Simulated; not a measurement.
## One crystal, many levels of theory: CdF2 (fluorite (111) film, 2 layers)

What gap does each level of theory give for CdF2 (fluorite (111) film, 2 layers), and in what time?

Calculated with an electronic-structure code; density functionals, hybrids and G0W0, plane waves, PAW.

Most raw output is cut from this account.

## 1. Starting point

The cell holds 6 atoms: 4 F and 2 Cd. Its edges and angles: a = 3.810 Å, b = 3.810 Å, c = 32.100 Å, α = 90.0°, β = 90.0°, γ = 120.0°. It derives from CdF2. Vacuum lies along c.

The structure was relaxed with LDA (ions only). The runs that relaxed it are not among those shown. The default PAW set here is soft_2. Its files were made with PBE. The Coulomb interaction is cut off across the vacuum.

## 2. LDA on the 6×6×1 mesh

Levels along a band path and on the mesh show where this functional puts the band edges.

This step: DFT, LDA, plane waves, PAW.

File input.yaml:

```yaml
crystal:
  lattice:
    - [3.809891337, 0.0, 0.0]
    - [-1.9049456685, 3.2994626835, 0.0]
    - [0.0, 0.0, 32.1]
  atoms:
    - { symbol: F, position: [0.6666666667, 0.3333333333, 0.5239736526] }
    - { symbol: Cd, position: [0.0, 0.0, 0.5466191517] }
    - { symbol: F, position: [0.3333333333, 0.6666666667, 0.5690935133] }
    - { symbol: F, position: [0.3333333333, 0.6666666667, 0.4309064867] }
    - { symbol: Cd, position: [0.6666666667, 0.3333333333, 0.4533808483] }
    - { symbol: F, position: [0.0, 0.0, 0.4760263474] }
  periodic: [true, true, false]
kpoints:
  mp_grid: { grid: [6, 6, 1] }
  band_path:
    path:
      - [0, 0, 0]
      - [0.5, 0, 0]
      - [0.3333333333333, 0.3333333333333, 0]
      - [0, 0, 0]
    npoints: 10
hamiltonian:
  xc: lda
scf:
  occupations: { method: fermi_dirac, width: 0.02 }
  n_extra_bands: 6
output:
  eigenvalues: true
  forces: true
  stress: true
  write_density: true
  write_potential: true
  elf: true
  volumetric_format: npy
```

Launch:

```
dft run input.yaml --threads 8 --pin off --max-ram 17510MiB --backend cpu --events-out ev --progress --plain --runs-dir out
```

Run time: 3.3 s. Hardware: 8 threads of Arm Neoverse V1, shared host; peak memory 0.92 GiB.

This step gave:

| Quantity | Value |
| --- | --- |
| filled bands | 34 |
| gap | 3.195 eV |
| valence top at | M |
| conduction bottom at | Γ |
| least direct gap | 3.457 eV |
| cell height | 32.10 Å |
| thickness between outer atoms | 4.436 Å |
| ionisation potential (top face) | 8.374 eV |
| electron affinity (top face) | 5.179 eV |

Over mesh and path the gap is 3.195 eV, from k = (0.500, 0.000, 0.000) to k = Γ. The least direct gap found is 3.457 eV, at k = Γ. The program's warnings for this run: xc potential rough in thin density.

## 3. LDA+SOC on the 6×6×1 mesh

This run has two-component orbitals with spin-orbit coupling.

This step: DFT, LDA with spin-orbit coupling, plane waves, PAW.

input.yaml, the sections that differ from step 2:

```yaml
kpoints:
  mp_grid: { grid: [6, 6, 1] }
  band_path:
    path: [[0.0, 0.0, 0.0], [0.5, 0.0, 0.0], [0.3333333333, 0.3333333333, 0.0]]
    npoints: 1
scf:
  occupations: { method: fixed }
  n_extra_bands: 12
magnetization:
  noncollinear: true
  spin_orbit: true
# crystal, hamiltonian, output: as in step 2
```

Wall time 14 s (8 threads); peak memory 2.3 GiB.

Numbers from this step:

| Item | Value |
| --- | --- |
| gap | 3.189 eV |
| valence top at | M |
| conduction bottom at | Γ |
| least direct gap | 3.401 eV |
| cell height | 32.10 Å |
| thickness between outer atoms | 4.436 Å |
| ionisation potential (top face) | 8.369 eV |
| electron affinity (top face) | 5.180 eV |

Over mesh and listed points the gap is 3.189 eV, from k = (0.500, 0.000, 0.000) to k = Γ. The least direct gap found is 3.401 eV, at k = Γ. LDA+SOC against LDA: 3.189 − 3.195 = −0.006 eV, with the same mesh, set of files (read in its fully relativistic form for the spin-orbit run) and cutoff, and both edges at the same k points. The spin-orbit run sees mesh and listed points alone, so its gap is an upper bound: the coupling can move an edge off these points, and the change over the zone, its sign included where it is small, is not known. The program's warnings for this run: xc potential rough in thin density.

## 4. HSE06 on the 6×6×1 mesh

HSE06 mixes in a quarter of exact exchange at short range.

This step: DFT, HSE06, plane waves, PAW.

input.yaml: that of step 3 with these lines changed.

```diff
@@ -19,16 +19,7 @@
 hamiltonian:
-  xc: lda
+  xc: hse06
 scf:
   occupations: { method: fixed }
-  n_extra_bands: 12
-magnetization:
-  noncollinear: true
-  spin_orbit: true
+  n_extra_bands: 6
 output:
   eigenvalues: true
-  forces: true
-  stress: true
-  write_density: true
-  write_potential: true
-  elf: true
-  volumetric_format: npy
```

Run time: 52 s. Hardware: 8 threads; peak memory 6 GiB; 6.2 min of CPU time.

Numbers from this step:

| Quantity | Value |
| --- | --- |
| gap | 5.449 eV |
| valence top at | M |
| conduction bottom at | Γ |
| least direct gap | 5.765 eV |
| ionisation potential (top face) | 9.314 eV |
| electron affinity (top face) | 3.866 eV |
| exact-exchange fraction | 0.25 |

Over mesh and listed points the gap is 5.449 eV, from k = (0.500, 0.000, 0.000) to k = Γ. The least direct gap found is 5.765 eV, at k = Γ. HSE06 against LDA: 5.449 − 3.195 = +2.254 eV, with the same mesh, files and cutoff, and both edges at the same k points.

## 5. G0W0@LDA, 6×6×1 mesh, 480 empty bands, screening to 65 eV

G0W0 replaces the xc potential by a self-energy built once from the orbitals of the start. Levels are corrected in the window of bands that the input names, at points of the mesh.

This step: G0W0 on LDA, plane waves, PAW.

input.yaml: that of step 4 with these lines changed.

```diff
@@ -15,11 +15,12 @@
   mp_grid: { grid: [6, 6, 1] }
-  band_path:
-    path: [[0.0, 0.0, 0.0], [0.5, 0.0, 0.0], [0.3333333333, 0.3333333333, 0.0]]
-    npoints: 1
 hamiltonian:
-  xc: hse06
+  xc: lda
 scf:
   occupations: { method: fixed }
-  n_extra_bands: 6
-output:
-  eigenvalues: true
+  convergence: { dr2_threshold: 1.0e-10 }
+gw:
+  n_empty_bands: 480
+  ecut_chi: 65.0
+  qp_bands: [v2, c2]
+  qp_kpoints: band_edges
+  screening: { model: contour_deformation }
```

Run time: 2.6 min. Hardware: 8 threads; peak memory 5.2 GiB; 20 min of CPU time.

Numbers from this step:

```
bands summed                                    : 514
plane waves in the screening matrix             : 517
G0W0 gap over the corrected points              : 6.546 eV
k of the valence top                            : 0, -0.5, 0
k of the conduction bottom                      : 0, 0, 0
starting gap on the mesh                        : 3.195 eV
Z at the valence top                            : 0.7691
Z at the conduction bottom                      : 0.8617
least direct G0W0 gap over the corrected points : 6.926 eV
```

Over all 7 irreducible mesh points the G0W0 gap is 6.546 eV, from k = (0.000, -0.500, 0.000) to k = Γ. The LDA gap of this run on the mesh is 3.195 eV. The two states that bound the G0W0 gap lie that far apart at the start, so the correction of the gap is 6.546 − 3.195 = +3.351 eV. The program's warnings for this run: eigensolver not converged. The program marks 3 of the 28 corrected levels as in doubt (energies apart), neither edge state among them.

## 6. Gap and time by level

Each gap is the least one over the points named; times are wall times on shared hosts, not benchmarks. A G0W0 time includes the run's own self-consistent start. Runs with listed points see these and the mesh alone, so an edge that moves elsewhere is missed. Rows marked * are further runs, not shown as steps, whose inputs differ from the G0W0 step on the same start in the columns given; solver thresholds can differ too. Symmetry makes (0.500, 0.000, 0.000) and (0.000, -0.500, 0.000) one point.

```csv
level,mesh,"files, cutoff","bands summed, screening",points,gap (eV),valence top,conduction bottom,least direct gap (eV),time
LDA,6×6×1,"soft_2 PAW, 420 eV",-,mesh and path,3.195,"(0.500, 0.000, 0.000)",Γ,3.457,3.3 s
LDA+SOC,6×6×1,"soft_2 PAW, 420 eV",-,mesh and listed points,3.189,"(0.500, 0.000, 0.000)",Γ,3.401,14 s
HSE06,6×6×1,"soft_2 PAW, 420 eV",-,mesh and listed points,5.449,"(0.500, 0.000, 0.000)",Γ,5.765,52 s
G0W0@LDA*,6×6×1,"soft_2 PAW, 420 eV","231, 36 eV",all 7 irreducible mesh points,7.179,"(0.000, -0.500, 0.000)",Γ,7.499,36 s
G0W0@LDA,6×6×1,"soft_2 PAW, 420 eV","514, 65 eV",all 7 irreducible mesh points,6.546,"(0.000, -0.500, 0.000)",Γ,6.926,2.6 min
```

## 7. Summary of results

* LDA, over mesh and path: 3.195 eV
* LDA+SOC, over mesh and listed points: 3.189 eV
* HSE06, over mesh and listed points: 5.449 eV
* G0W0@LDA (514 bands, 6×6×1), over all 7 irreducible mesh points: 6.546 eV
* known limits: finite bands, screening cutoff and k mesh; no spin-orbit coupling in G0W0; d shells not analysed; screening cutoff under 40 eV in some runs

The rows run from 3.189 eV (LDA+SOC) to 7.179 eV (G0W0@LDA (231 bands, 6×6×1)). They differ in bands and screening cutoff of G0W0 and the points over which the gap was sought as well as in level, so only pairs that share these are like for like. LDA+SOC against LDA: 3.189 − 3.195 = −0.006 eV, with the same mesh, set of files (read in its fully relativistic form for the spin-orbit run) and cutoff, and both edges at the same k points. The spin-orbit run sees mesh and listed points alone, so its gap is an upper bound: the coupling can move an edge off these points, and the change over the zone, its sign included where it is small, is not known. HSE06 against LDA: 5.449 − 3.195 = +2.254 eV, with the same mesh, files and cutoff, and both edges at the same k points. G0W0@LDA (514 bands, 6×6×1) moves the gap of its own start on the mesh by 6.546 − 3.195 = +3.351 eV, between the same two levels. Both edges that LDA shows over mesh and path lie at k points where levels were corrected. Levels at other points were not corrected, so a lower G0W0 gap elsewhere in the zone is not ruled out. What spin-orbit coupling does to the G0W0 levels was not computed, so no sum with the G0W0 gap is formed. For G0W0@LDA: from 231 bands and 36 eV to 514 bands and 65 eV the gap moves by 6.546 − 7.179 = −0.633 eV; bands and screening cutoff rise together, so their parts are not told apart. Two runs can't test a law of convergence, so the limit is not known. For G0W0@LDA (514 bands, 6×6×1): the program's warnings for this run: eigensolver not converged. The program marks 3 of the 28 corrected levels as in doubt (energies apart), neither edge state among them. The G0W0 runs are scalar-relativistic. One-shot GW is known to converge slowly in bands for compounds with shallow d shells. The cell holds Cd; the filling of the d shell and its place against the gap were not analysed here. No pair of G0W0 runs that differ in the mesh alone is shown (6×6×1 is a supercell whose nearest images lie 23 Å apart), so the error from the mesh is not known here. G0W0 is shown with one set of atomic data (soft_2 PAW), so the error from the files is not known here. A screening cutoff under 40 eV is crude: G0W0@LDA with 231 bands at 36 eV.

[Paths, hosts, dates, memory and timing lines, banners, echoed tables and standing remarks are left out of the program output.]

[Logs are printed without paths, hosts, clocks, repeated set-up lines and the standing remarks that a program may print on its own settings, such as how far it seeks lower states.]

[Runs of the session that timed out or met a known fault of the program may be left out.]

[Cells called generated may have been cut or substituted from an entry of the Crystallography Open Database or the Materials Project.]

[Hosts, paths, dates, database ids (printed as entryN), source tags and the programs' standing remarks are cut or masked in the printed files.]
